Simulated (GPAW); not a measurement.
Computed results, one entry a study.

### 1T-GeBr2 monolayer: simulated STM images

The cell holds 3 atoms: 2 Br and 1 Ge. Its edges and angles: a = 4.067 Å, b = 4.067 Å, c = 21.209 Å, α = 90.0°, β = 90.0°, γ = 120.0°. Vacuum lies along c.

```xyz
3
Lattice="4.0669 0.0000 0.0000 -2.0334 3.5220 0.0000 0.0000 0.0000 21.2086" Properties=species:S:1:pos:R:3
Br    2.0334    1.1740    9.0000
Ge    0.0000    0.0000   10.6043
Br    0.0000    2.3480   12.2086
```

```
method                                                                              : GPAW, PAW setups; slab in vacuum (and 1 further level or step)
program                                                                             : GPAW 26.7.0
settings of one run                                                                 : mode pw, cutoff 400 eV, PBE, k mesh (12, 12), fermi-dirac smearing, smearing width 0.05 eV, nbands 200, dipole on, probe 6.8 Å, height 3 Å, vac 9 Å, STM (-1.5, 2) V
cost                                                                                : 3 runs, 8.4 min in all on 1 thread of Intel Xeon Platinum 8559C (Emerald Rapids), shared host (the runs of this entry)
notes                                                                               : The images are of Tersoff-Hamann type: an s-wave tip, no tip-sample forces, heights closer than in a microscope. The layer’s cell and atoms come from the relaxation; spin-orbit coupling and temperature are left out.
work function, upper and lower face (Fermi level placed in the gap by the smearing) : 5.188 and 5.196 eV
ionisation energy from the upper face (highest filled level on the mesh)            : 6.61 eV
electron affinity from the upper face (lowest empty Kohn-Sham level on the mesh)    : 4.26 eV
dipole along the normal                                                             : 0.0012 e Å, near the numerical noise
corrugation at -1.5 V                                                               : 0.834 Å
corrugation at 2 V                                                                  : 0.272 Å
```

The corrugation at constant current is largest at -1.5 V, where the tip height varies by 0.83 Å over the cell. Negative sample bias images filled states, positive bias empty ones. The levels nearest the Fermi level on the mesh lie 2.35 eV apart, so the slab is gapped there: the smearing puts the Fermi level inside the gap, and from either face the ionisation energy is the work function plus 1.4 eV. Both are Kohn-Sham levels on the mesh, and semilocal gaps are too small, so the affinity tends to come out too large and the ionisation energy too small.

[Logs are printed without paths, hosts, clocks, repeated set-up lines and the standing remarks that a program may print on its own settings, such as how far it seeks lower states.]

[Hosts, paths, dates, database ids (printed as entryN), source tags and the programs' standing remarks are cut or masked in the printed files.]
